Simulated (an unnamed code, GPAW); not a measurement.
# O/Pb(111) in an electric field

Aim: the dipole that a field along the normal induces in O/Pb(111).

Program: GPAW 26.7.0 and the unnamed code. Level of theory: unnamed-code plane waves; slab in vacuum with a dipole correction, relaxation; PAW set soft_1, in the first sound run; inputs show where later runs differ. Results are calculated unless marked as measured.

## Step 1: Set-up

The cell holds 17 atoms: 16 Pb and 1 O. Cell: a = 7.000 Å, b = 7.000 Å, c = 23.214 Å, α = 90.0°, β = 90.0°, γ = 60.0°. Vacuum lies along c.

## Step 2: Relaxation

The atoms are relaxed first, since the surface dipole, and with it the work function, follows the positions of the outer layers. The lowest 8 atoms are held at bulk positions and keep their forces.

input.yaml

```yaml
crystal:
  lattice:
    - [7.0003571337, 0.0, 0.0]
    - [3.5001785669, 6.0624871134, 0.0]
    - [0.0, 0.0, 23.2144712849]
  atoms:
    - { symbol: Pb, position: [0.0, 0.0, 0.3015360511] }
    - { symbol: Pb, position: [0.1666666667, 0.1666666666, 0.424643909] }
    - { symbol: Pb, position: [0.3333333334, 0.3333333334, 0.5477517669] }
    - { symbol: Pb, position: [0.0, 0.0, 0.6708596249] }
    - { symbol: Pb, position: [0.0, 0.5, 0.3015360511] }
    - { symbol: Pb, position: [0.1666666667, 0.6666666666, 0.424643909] }
    - { symbol: Pb, position: [0.3333333334, 0.8333333334, 0.5477517669] }
    - { symbol: Pb, position: [0.0, 0.5, 0.6708596249] }
    - { symbol: Pb, position: [0.5, 0.0, 0.3015360511] }
    - { symbol: Pb, position: [0.6666666666, 0.1666666666, 0.424643909] }
    - { symbol: Pb, position: [0.8333333334, 0.3333333334, 0.5477517669] }
    - { symbol: Pb, position: [0.5, 0.0, 0.6708596249] }
    - { symbol: Pb, position: [0.5, 0.5, 0.3015360511] }
    - { symbol: Pb, position: [0.6666666666, 0.6666666666, 0.424643909] }
    - { symbol: Pb, position: [0.8333333334, 0.8333333334, 0.5477517669] }
    - { symbol: Pb, position: [0.5, 0.5, 0.6708596249] }
    - { symbol: O, position: [0.3333333333, 0.3333333333, 0.6984639489] }
kpoints:
  mp_grid: { grid: [5, 5, 1] }
hamiltonian:
  xc: pbe
  pseudopotentials: { kind: paw, paw: { folder: soft_1 } }
scf:
  occupations: { method: fermi_dirac, width: 0.1 }
efield:
  axis: 3
  dipole_correction: true
  ramp_width: 0.05
relax:
  f_tol: 0.02
  max_steps: 60
  constraints: [{ sites: [0, 1, 4, 5, 8, 9, 12, 13] }]
output:
  write_potential: true
  write_density: true
  volumetric_format: npy
```

On the command line:

```
$ dft run input.yaml --threads 4 --pin off --max-ram 8192MiB --backend cpu --events-out ev --progress --plain --runs-dir out
```

Numbers of over 12 decimals in the logs are rounded to 6 here.

Log:

```text
Engine: dft, aarch64-unknown-linux-gnu
Pseudopotentials: kind: paw
Pseudopotential: Pb, paw, valence charge 14, recommended cutoff 420 eV (normal), soft_1/Pb.paw
Pseudopotential: O, paw, valence charge 6, recommended cutoff 420 eV (normal), soft_1/O.paw
Functional definition: PBE
  parameter kappa = 0.804
  parameter beta = 0.066725
  exchange = pbe_x(kappa = kappa, mu = beta*pi^2/3)
  correlation = pbe_c(beta = beta)
Crystal: 17 atoms, lattice volume = 985.212 Å³
Basis set: ecut = 420 eV, 19319 PW (Γ), exchange–correlation on 96×96×320 points (8 copies of the dense FFT grid, shifted against one another)
Bands: 138, of which v1, the nominal top of the filled ones, is band 115 counted from 1 (114 counted from 0)
Symmetry: 6 space group operations
Space group: P3m1 (ITA 156), of the structure as read, at distance tolerance 1.0e-4 Å
k-points: 5 of 25 (time reversal used)
Non-local potential: Pb, projectors of the file, l = 0: 2, l = 1: 2, l = 2: 2, l = 3: 1
Non-local potential: O, projectors of the file, l = 0: 2, l = 1: 2, l = 2: 1
PAW form: soft (Blöchl's): semilocal exchange-correlation on the pseudo side does not see the compensation charge
PAW one-centre angular grid: Pb, 590 points (default); XC on 64 Gauss nodes
PAW one-centre angular grid: O, 110 points (default); XC on 64 Gauss nodes
Initial density: superposition of atomic densities (neutral atoms: chi_scale 0, normalization atom)
Initial wavefunctions: pseudopotential atomic-orbital guess
Functional: x = pbe(κ = 0.804, μ = 0.219515), c = pbe(β = 0.066725)
SCF iter   1: F=—  HF=-191108.816841 eV  |F-HF|=—  |Δ(HF+E_count)|=         —  Δρ=3.11e-2  dr2=1.30e1  ethr=3.10e-3  p=-0.000 e·Å  D=-1.20e-7 V/Å  ΔV_dip=0.00 eV  dr2_dipole=4.95e-1  V_vac-E_F(+/−)=4.93/4.93 eV  ⟨swp⟩=8.0  Hψ=3187  notcnv=0  defer=1
efield: sawtooth ramp at fractional position 0.9750 (placed from the atoms, in the widest stretch of the axis that holds none; the zero of the levels goes with the place), width 0.0500; the density the first Hamiltonian is built on has a dipole p = -0.000 e·Å; the dipole correction subtracts the counter field D = -1.20e-7 V/Å, which shifts the + side's vacuum level by +0.00 eV against the − side's; the planar-averaged density in the ramp window peaks in size at 3.2e-7 e/Å³
preconditioner: auto → LDOS  [metal: Δε(μ)=0.019 eV  Ē_g=15.553 eV  σ=0.100 eV  W_gap=0.05  n_scr=164 (ndim 8)  ℏωp=17.9 eV  f_vac=0.451  D(μ)=8.07/eV (n_scr^D=38)  β→1.0]
SCF iter   2: F=—  HF=-191107.124671 eV  |F-HF|=—  |Δ(HF+E_count)|=    1.69e0  Δρ=2.90e-2  dr2=8.52e0  ethr=3.10e-3  p=-0.009 e·Å  D=-1.60e-3 V/Å  ΔV_dip=0.04 eV  dr2_dipole=7.76e-1  V_vac-E_F(+/−)=3.72/3.68 eV  ⟨swp⟩=5.2  Hψ=1883  notcnv=0  defer=14
SCF iter   3: F=—  HF=-191105.948313 eV  |F-HF|=—  |Δ(HF+E_count)|=    1.18e0  Δρ=4.56e-3  dr2=3.57e-1  ethr=3.10e-3  p=0.019 e·Å  D=3.57e-3 V/Å  ΔV_dip=-0.08 eV  dr2_dipole=2.39e-2  V_vac-E_F(+/−)=3.88/3.96 eV  ⟨swp⟩=3.2  Hψ=1626  notcnv=0  defer=9
SCF iter   4: F=—  HF=-191105.888884 eV  |F-HF|=—  |Δ(HF+E_count)|=   5.94e-2  Δρ=9.15e-4  dr2=1.62e-2  ethr=1.55e-4  p=0.001 e·Å  D=1.62e-4 V/Å  ΔV_dip=-0.00 eV  dr2_dipole=1.14e-3  V_vac-E_F(+/−)=3.82/3.83 eV  ⟨swp⟩=2.4  Hψ=1393  notcnv=0  defer=10
SCF iter   5: F=—  HF=-191105.885884 eV  |F-HF|=—  |Δ(HF+E_count)|=   3.00e-3  Δρ=4.53e-4  dr2=3.22e-3  ethr=7.06e-6  p=0.007 e·Å  D=1.34e-3 V/Å  ΔV_dip=-0.03 eV  dr2_dipole=4.19e-4  V_vac-E_F(+/−)=3.77/3.80 eV  ⟨swp⟩=2.2  Hψ=1296  notcnv=0  defer=10
SCF iter   6: F=—  HF=-191105.885529 eV  |F-HF|=—  |Δ(HF+E_count)|=   3.55e-4  Δρ=1.41e-4  dr2=4.12e-4  ethr=1.40e-6  p=0.008 e·Å  D=1.39e-3 V/Å  ΔV_dip=-0.03 eV  dr2_dipole=6.74e-5  V_vac-E_F(+/−)=3.77/3.80 eV  ⟨swp⟩=2.0  Hψ=1257  notcnv=0  defer=10
SCF iter   7: F=—  HF=-191105.885508 eV  |F-HF|=—  |Δ(HF+E_count)|=   2.11e-5  Δρ=2.77e-5  dr2=1.00e-5  ethr=4.35e-9  p=0.008 e·Å  D=1.51e-3 V/Å  ΔV_dip=-0.04 eV  dr2_dipole=3.44e-7  V_vac-E_F(+/−)=3.76/3.80 eV  ⟨swp⟩=12.0  Hψ=7050  notcnv=0
SCF iter   8: F=-191105.885508 eV  HF=-191105.885507 eV  |F-HF|=2.45e-7  |Δ(HF+E_count)|=   5.96e-7  Δρ=8.19e-6  dr2=9.67e-7  ethr=4.35e-9  p=0.008 e·Å  D=1.49e-3 V/Å  ΔV_dip=-0.03 eV  dr2_dipole=2.96e-8  V_vac-E_F(+/−)=3.76/3.80 eV  ⟨swp⟩=11.8  Hψ=6659  notcnv=0
SCF 1 converged in 8 iterations: F = -191105.885508 eV  dr2 = 9.67e-7
  greatest PAW one-centre occupation: 0.980 electrons in one spin orbital (limit 2), on the Pb atom at site 15 (counted from 0), in its partial waves of l = 2
relax step   1: F+E_penalty+E_count = -191105.88550765 eV  Δ(F+E_penalty+E_count) = +0.000e0 eV  max|allowed force component| = 1.748e0 eV/Å  Δτ_max = 0.0000 Å  (8 SCF iters, dr2 threshold 1.00e-5 eV, accepted)
Initial density: handed on by an earlier stage of this run
Initial wavefunctions: those handed on with the density
iter 1 solved again at ethr=8.21e-5 eV; its pass at ethr=3.10e-3 eV (dr2=1.89e-1 eV) is discarded
SCF iter   1: F=—  HF=-191106.232113 eV  |F-HF|=—  |Δ(HF+E_count)|=         —  Δρ=3.99e-3  dr2=1.92e-1  ethr=8.21e-5  p=0.008 e·Å  D=1.49e-3 V/Å  ΔV_dip=-0.03 eV  dr2_dipole=3.15e-2  V_vac-E_F(+/−)=3.75/3.79 eV  ⟨swp⟩=1.4  Hψ=3051  notcnv=0  defer=7
efield: sawtooth ramp at fractional position 0.9750 (handed on by an earlier solve), width 0.0500; the density the first Hamiltonian is built on has a dipole p = 0.008 e·Å; the dipole correction subtracts the counter field D = 1.49e-3 V/Å, which shifts the + side's vacuum level by -0.03 eV against the − side's; the planar-averaged density in the ramp window peaks in size at 3.0e-6 e/Å³
preconditioner: auto → LDOS  [metal: Δε(μ)=0.035 eV  Ē_g=15.524 eV  σ=0.100 eV  W_gap=0.09  n_scr=164 (ndim 8)  ℏωp=17.9 eV  f_vac=0.455  D(μ)=6.96/eV (n_scr^D=26)  β→1.0]
SCF iter   2: F=—  HF=-191106.211496 eV  |F-HF|=—  |Δ(HF+E_count)|=   2.06e-2  Δρ=2.07e-3  dr2=7.33e-2  ethr=8.21e-5  p=-0.057 e·Å  D=-1.05e-2 V/Å  ΔV_dip=0.24 eV  dr2_dipole=1.43e-2  V_vac-E_F(+/−)=4.01/3.76 eV  ⟨swp⟩=2.2  Hψ=1361  notcnv=0  defer=7
SCF iter   3: F=—  HF=-191106.194999 eV  |F-HF|=—  |Δ(HF+E_count)|=   1.65e-2  Δρ=5.04e-4  dr2=5.83e-3  ethr=3.18e-5  p=-0.021 e·Å  D=-3.88e-3 V/Å  ΔV_dip=0.09 eV  dr2_dipole=4.18e-4  V_vac-E_F(+/−)=3.86/3.77 eV  ⟨swp⟩=2.0  Hψ=1331  notcnv=0  defer=8
SCF iter   4: F=—  HF=-191106.194013 eV  |F-HF|=—  |Δ(HF+E_count)|=   9.86e-4  Δρ=1.17e-4  dr2=1.73e-4  ethr=2.54e-6  p=-0.024 e·Å  D=-4.47e-3 V/Å  ΔV_dip=0.10 eV  dr2_dipole=6.75e-6  V_vac-E_F(+/−)=3.87/3.77 eV  ⟨swp⟩=2.0  Hψ=1267  notcnv=0  defer=8
[...]
relax step   5: F+E_penalty+E_count = -191106.27537176 eV  Δ(F+E_penalty+E_count) = +1.555e-3 eV  max|allowed force component| = 6.857e-2 eV/Å  Δτ_max = 0.1017 Å  (7 SCF iters, rejected (line search))
[...]
relax step   6: F+E_penalty+E_count = -191106.28011642 eV  Δ(F+E_penalty+E_count) = -3.189e-3 eV  max|allowed force component| = 1.920e-2 eV/Å  Δτ_max = 0.0495 Å  (6 SCF iters, accepted)
SCF iter   1: F=—  HF=-191106.281682 eV  |F-HF|=—  |Δ(HF+E_count)|=         —  Δρ=6.24e-4  dr2=3.55e-3  ethr=7.23e-6  p=-0.068 e·Å  D=-1.25e-2 V/Å  ΔV_dip=0.29 eV  dr2_dipole=7.33e-5  V_vac-E_F(+/−)=4.07/3.78 eV  ⟨swp⟩=3.2  Hψ=1710  notcnv=0  defer=9
efield: sawtooth ramp at fractional position 0.9750 (handed on by an earlier solve), width 0.0500; the density the first Hamiltonian is built on has a dipole p = -0.068 e·Å; the dipole correction subtracts the counter field D = -1.25e-2 V/Å, which shifts the + side's vacuum level by +0.29 eV against the − side's; the planar-averaged density in the ramp window peaks in size at 2.7e-6 e/Å³
preconditioner: auto → LDOS  [metal: Δε(μ)=0.061 eV  Ē_g=15.518 eV  σ=0.100 eV  W_gap=0.15  n_scr=164 (ndim 8)  ℏωp=17.9 eV  f_vac=0.451  D(μ)=7.94/eV (n_scr^D=38)  β→1.0]
SCF iter   2: F=—  HF=-191106.280832 eV  |F-HF|=—  |Δ(HF+E_count)|=   8.51e-4  Δρ=2.25e-4  dr2=7.87e-4  ethr=1.54e-6  p=-0.074 e·Å  D=-1.36e-2 V/Å  ΔV_dip=0.32 eV  dr2_dipole=1.22e-8  V_vac-E_F(+/−)=4.09/3.78 eV  ⟨swp⟩=3.0  Hψ=1416  notcnv=0  defer=9
SCF iter   3: F=—  HF=-191106.280676 eV  |F-HF|=—  |Δ(HF+E_count)|=   1.55e-4  Δρ=8.54e-5  dr2=1.16e-4  ethr=3.42e-7  p=-0.072 e·Å  D=-1.32e-2 V/Å  ΔV_dip=0.31 eV  dr2_dipole=2.28e-5  V_vac-E_F(+/−)=4.08/3.78 eV  ⟨swp⟩=2.0  Hψ=1272  notcnv=0  defer=9
SCF iter   4: F=—  HF=-191106.280666 eV  |F-HF|=—  |Δ(HF+E_count)|=   1.01e-5  Δρ=1.35e-5  dr2=5.38e-6  ethr=5.04e-8  p=-0.072 e·Å  D=-1.32e-2 V/Å  ΔV_dip=0.31 eV  dr2_dipole=1.22e-6  V_vac-E_F(+/−)=4.08/3.78 eV  ⟨swp⟩=2.0  Hψ=1257  notcnv=0  defer=9
SCF iter   5: F=—  HF=-191106.280703 eV  |F-HF|=—  |Δ(HF+E_count)|=   3.73e-5  Δρ=6.65e-6  dr2=5.13e-7  ethr=2.34e-9  p=-0.072 e·Å  D=-1.32e-2 V/Å  ΔV_dip=0.31 eV  dr2_dipole=1.27e-8  V_vac-E_F(+/−)=4.08/3.78 eV  ⟨swp⟩=2.2  Hψ=1278  notcnv=0  defer=9
SCF iter   6: F=-191106.280704 eV  HF=-191106.280704 eV  |F-HF|=5.84e-8  |Δ(HF+E_count)|=   2.83e-7  Δρ=1.38e-6  dr2=1.87e-8  ethr=4.35e-11  p=-0.072 e·Å  D=-1.32e-2 V/Å  ΔV_dip=0.31 eV  dr2_dipole=1.36e-9  V_vac-E_F(+/−)=4.08/3.78 eV  ⟨swp⟩=10.8  Hψ=5575  notcnv=0
SCF 7 converged in 6 iterations: F = -191106.280704 eV  dr2 = 1.87e-8
relax step   7: F+E_penalty+E_count = -191106.28070365 eV  Δ(F+E_penalty+E_count) = -5.872e-4 eV  max|allowed force component| = 2.212e-3 eV/Å  Δτ_max = 0.0359 Å  (6 SCF iters, accepted)
NSCF: frozen V_eff on 5 k-points
the band table was solved once a step of the walk had ended and its energy, with any forces and stress, was formed, with the checks that follow a solve (3025 applications of the Hamiltonian). They found nothing against the state; the energy, forces and stress were not computed again (output.eigenvalues in the input reference)
WARN: The output density's exchange-correlation potential varies sharply where the density is thin. Do not read a vacuum level from v_tot or v_xc, or from such a field of the output density. On a cell that repeats whose density bears no net charge and no dipole along the vacuum's axis use v_es (v_loc + v_h of the components); under efield.dipole_correction with no amplitude use v_es + v_field, which holds any externa [...]
SCF converged after 6 iterations
Free energy (F): -191106.280704 eV
Harris-Foulkes:  -191106.280704 eV  (|F-HF|=5.84e-8)
Internal energy: -191106.012043 eV  (E = F + TS)
E sigma→0 (E₀):  -191106.146374 eV
Entropy (-TS):   -0.268660 eV (-15.804 meV/atom)
Fermi energy:    3.594256 eV
Dipole field:    D = -0.013213 V/Å  (p = -0.071942 e·Å, saw-weighted, corrected)
Work function:   Φ+ = 4.0839 eV   Φ− = 3.7772 eV
Levels:          The Fermi level and band energies are counted from a zero that moves with the ramp; work functions are not
--- Per-component energies (eV) ---
  E_band       = -2257.409657
  E_kinetic    = 4851.267811
  E_local      = -124620.592912  (includes V_loc(G=0)·N_el)
  E_nonlocal   = 4935.926157
  E_hartree    = 59612.506176
  E_xc         = -3359.319086
  E_vxc        = -2291.994189  (∫ρ·V_xc dr)
  E_paw        = -166452.672872  (= ΣΔE_a)
  E_vpaw       = -4356.688119  (= ΣTr[D̂ρ^β])
  E_aug_tail   = 0.000610  (compensation charges beyond the density's cutoff)
  E_efield     = 0.000475  (sawtooth field / dipole correction)
  E_vefield    = -0.336814  (∫n·V_field dr)
  E_ewald      = 33926.871596
  E_smearing   = -0.268660  (= −TS)
  E_closure    = 0.000000  (closes the sum)
  Σ components = -191106.280704   (vs F -191106.280704, Δ=0.00e0)
--- Forces (eV/Å), atoms counted from 1 ---
  atom   1  Pb    -0.00000000     0.00000000     0.01583358
  atom   2  Pb    -0.01064360    -0.00614509    -0.01739513
  atom   3  Pb     0.00000000    -0.00000000     0.00123469
  atom   4  Pb    -0.00000000    -0.00000000    -0.00168073
  atom   5  Pb    -0.03488922     0.02014330     0.03865449
  atom   6  Pb     0.00000000     0.01229018    -0.01739513
  atom   7  Pb    -0.00100815     0.00058206     0.00060560
  atom   8  Pb     0.00191603    -0.00110622     0.00080081
  atom   9  Pb    -0.00000000    -0.04028660     0.03865449
  atom  10  Pb     0.01064360    -0.00614509    -0.01739513
  atom  11  Pb    -0.00000000    -0.00116411     0.00060560
  atom  12  Pb     0.00000000     0.00221244     0.00080081
  atom  13  Pb     0.03488922     0.02014330     0.03865449
  atom  14  Pb    -0.00000000    -0.00000000    -0.08246561
  atom  15  Pb     0.00100815     0.00058206     0.00060560
  atom  16  Pb    -0.00191603    -0.00110622     0.00080081
  atom  17  O      0.00000000     0.00000000    -0.00090750
  max |Σ_I F_I| component: 1.17e-5 eV/Å
--- Band table (eV; the first three rows and the last of 5) ---
  k-point 0: bands = [... 111 lower, 1.9862, 2.1857, 3.2604, 4.4349, 4.4349, 4.4777, 4.5545, 4.7764, ... 19 higher]
  k-point 1: bands = [... 111 lower, 2.3349, 2.4265, 3.3895, 3.6248, 4.0564, 4.1715, 4.6577, 4.8928, ... 19 higher]
  k-point 2: bands = [... 111 lower, 2.8923, 3.0660, 3.3101, 3.4142, 3.7839, 4.1634, 4.2689, 4.2698, ... 19 higher]
  k-point 4: bands = [... 111 lower, 2.9686, 3.2309, 3.3158, 3.5664, 3.6781, 3.8045, 3.9560, 4.0587, ... 19 higher]
--- Relaxed structure (7 steps of the walk, 6 accepted, 0 SCFs on fresh bases) ---
  F+E_penalty+E_count = -191106.28070365 eV   max|allowed force component| = 2.212e-3 eV/Å
  atoms:
    - { symbol: Pb, position: [2.1512972102730916e-17, -1.3061447348317426e-17, 0.3015360511] }
    - { symbol: Pb, position: [0.166667, 0.166667, 0.424644] }
    - { symbol: Pb, position: [0.333333, 0.333333, 0.551383] }
    - { symbol: Pb, position: [2.1512972102730916e-17, -1.3061447348317427e-17, 0.673467] }
    - { symbol: Pb, position: [1.1102230246251565e-16, 0.5, 0.3015360511] }
    - { symbol: Pb, position: [0.166667, 0.666667, 0.424644] }
    - { symbol: Pb, position: [0.329896, 0.835052, 0.551722] }
    - { symbol: Pb, position: [-0.00649852, 0.503249, 0.680630] }
    - { symbol: Pb, position: [0.5, -1.3061447348317426e-17, 0.3015360511] }
    - { symbol: Pb, position: [0.666667, 0.166667, 0.424644] }
    - { symbol: Pb, position: [0.835052, 0.329896, 0.551722] }
    - { symbol: Pb, position: [0.503249, -0.00649852, 0.680630] }
    - { symbol: Pb, position: [0.500000, 0.500000, 0.3015360511] }
    - { symbol: Pb, position: [0.666667, 0.666667, 0.424644] }
    - { symbol: Pb, position: [0.835052, 0.835052, 0.551722] }
    - { symbol: Pb, position: [0.503249, 0.503249, 0.680630] }
    - { symbol: O, position: [0.333333, 0.333333, 0.721020] }
```

Wall time 2.4 min (4 threads of Arm Neoverse V1, shared host); peak memory 2.7 GiB.

Relaxation path:

```csv
step,energy less that of the first step (eV),largest force component (eV/Å)
1,0.0000,1.7484
2,-0.3085,0.4658
3,-0.3662,0.2571
4,-0.3914,0.0487
5,-0.3899,0.0686
6,-0.3946,0.0192
7,-0.3952,0.0022
```

Relaxation step 5 was tried and not accepted.

The run keeps the 6 symmetry operations that it works with, so distortions that break them were not tested.

The atoms that moved most (Å):

| atom | dx | dy | dz | length |
| --- | --- | --- | --- | --- |
| O17 | 0.000 | 0.000 | 0.524 | 0.524 |
| Pb16 | 0.034 | 0.020 | 0.227 | 0.230 |
| Pb12 | 0.000 | -0.039 | 0.227 | 0.230 |
| Pb8 | -0.034 | 0.020 | 0.227 | 0.230 |
| Pb11 | 0.000 | -0.021 | 0.092 | 0.094 |
| Pb7 | -0.018 | 0.010 | 0.092 | 0.094 |
| Pb15 | 0.018 | 0.010 | 0.092 | 0.094 |
| Pb3 | 0.000 | 0.000 | 0.084 | 0.084 |

Numbers from this step:

```
free energy             : -191106.2807 eV
smearing term TS        : 0.2687 eV
symmetry operations     : 6
upper work function     : 4.084 eV
lower work function     : 3.777 eV
dipole along the normal : -0.07194 e·Å
dipole field            : -0.01321 V/Å
vacuum level above      : 7.678 eV
vacuum level below      : 7.371 eV
```

The electrostatic potential energy of an electron (with the applied field's), less the Fermi level, planar mean by z:

z (Å), electrostatic potential energy of an electron (with the applied field's), less the Fermi level, planar mean (eV) and a bar from the least value:
```
      0.0        3.9 ##############################
      0.5        3.8 #############################
      1.0        3.8 #############################
      1.5        3.8 #############################
      2.0        3.8 #############################
      2.5        3.8 #############################
      3.0        3.8 #############################
      3.5        3.8 #############################
      4.0        3.7 #############################
      4.5        3.7 #############################
      5.0        3.4 #############################
      5.5        2.5 ###########################
      6.0       -0.7 #####################
      6.5       -9.0 ######
      7.0      -12.1 
      7.5       -9.2 #####
      8.0       -0.9 #####################
      8.5        1.1 #########################
      9.0       -2.9 #################
      9.5      -10.7 ###
     10.0      -12.0 
     10.5       -6.9 ##########
     11.0        0.5 #######################
     11.5        1.2 #########################
     12.0       -3.9 ###############
     12.5      -11.2 ##
     13.0      -11.8 #
     13.5       -6.0 ###########
     14.0        0.7 ########################
     14.5        0.9 ########################
     15.0       -4.9 #############
     15.5      -11.5 #
     16.0      -11.6 #
     16.5       -6.2 ###########
     17.0        0.3 #######################
     17.5        3.2 ############################
     18.0        3.9 ##############################
     18.5        4.0 ##############################
     19.0        4.1 ##############################
     19.5        4.1 ##############################
     20.0        4.1 ##############################
     20.5        4.1 ##############################
     21.0        4.1 ##############################
     21.5        4.1 ##############################
     22.0        4.1 ##############################
     22.5        4.1 ##############################
     23.0        4.0 ##############################
```

The valence density, planar mean oscillates, so the rows of the table below give means over windows of 2.9 Å about each position, cut where the curve ends. Its maxima inside the range that stand out by 2 % of the span (Å: e/Å³): 7.0: 1.04, 9.9: 1.04, 12.8: 1.04, 15.8: 1.03. Its minima: 8.4: 0.107, 11.3: 0.0944, 14.2: 0.0973.

The valence density, planar mean by z; means over each step:

```
z (Å)  valence density, planar mean (e/Å³)
 1.45                               1.2e-5
 4.35                               0.0122
 7.25                                0.453
10.15                                0.454
13.05                                0.454
15.95                                0.489
18.85                              0.00688
21.75                               2.9e-6
```

The relaxation lowered the energy of the cell by 0.395 eV.

[end of part 1 of 2]

[Logs are printed without paths, hosts, clocks, repeated set-up lines and the standing remarks that a program may print on its own settings, such as how far it seeks lower states.]

[Hosts, paths, dates, database ids (printed as entryN), source tags and the programs' standing remarks are cut or masked in the printed files.]
